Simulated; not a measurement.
```cif
data_layo2f2
_symmetry_space_group_name_H-M 'R3m:H'
_symmetry_Int_Tables_number 160
_cell_length_a 3.9013
_cell_length_b 3.9013
_cell_length_c 19.3659
_cell_angle_alpha 90.000
_cell_angle_beta 90.000
_cell_angle_gamma 120.000
_cell_volume 255.27
loop_
_atom_site_label
_atom_site_type_symbol
_atom_site_symmetry_multiplicity
_atom_site_Wyckoff_symbol
_atom_site_fract_x
_atom_site_fract_y
_atom_site_fract_z
_atom_site_occupancy
La1 La 3 a 0.66667 0.33333 0.07466 1
Y1 Y 3 a 0.00000 0.00000 0.25812 1
O1 O 3 a 0.33333 0.66667 0.28486 1
O2 O 3 a 0.33333 0.66667 0.04016 1
F1 F 3 a 0.66667 0.33333 0.20803 1
F2 F 3 a 0.00000 0.00000 0.13417 1
_calc_subject 'Lattice dynamics of LaYO2F2 (built on the sites of a database entry of LaOF)'
_calc_method 'DFT PBEsol, scalar-relativistic, plane waves, norm-conserving pseudopotentials'
_calc_program 'unnamed code'
_calc_settings_of_one_run 'cutoff 1496.63 eV, 6×6×6 k-mesh, fixed occupations'
_calc_cost '4 runs, 21 min in all on 8 threads of Arm Neoverse N1, shared host (the runs of this entry)'
_calc_notes 'The structure was built from a prototype and need not be the compound’s stable phase. The program’s warnings: metallic iterate. Spin-orbit coupling is left out, which can matter for the heavy elements here. The starting cell was built on a prototype and not taken from a measurement, so the phase need not exist. With the macroscopic field of the longitudinal modes the top of the zone-centre spectrum lies at 558 cm⁻¹, against 474 cm⁻¹ without it. These are harmonic frequencies at zero temperature: anharmonic shifts, linewidths and thermal expansion are left out.'
_calc_space_group_after_relaxation_within_0p01_a 'R3m'
_calc_volume_per_atom '14.2 Å³'
_calc_gap_on_the_k_mesh '4.49 eV'
_calc_highest_optical_mode_at_the_zone_centre_no_lo_to_term '474 cm⁻¹'
_calc_top_of_the_zone_centre_spectrum_with_the_field '558 cm⁻¹'
_calc_lowest_optical_zone_centre_mode '116 cm⁻¹'
_calc_mean_high_frequency_dielectric_constant '3.59'
_calc_mean_static_dielectric_constant '14.6'
_calc_largest_born_charge_third_of_the_trace '3.97 e'
_calc_imaginary_modes_at_gamma_the_only_wavevector_solved 'none'
```

[Logs are printed without paths, hosts, clocks, repeated set-up lines and the standing remarks that a program may print on its own settings, such as how far it seeks lower states.]

[Hosts, paths, dates, database ids (printed as entryN), source tags and the programs' standing remarks are cut or masked in the printed files.]
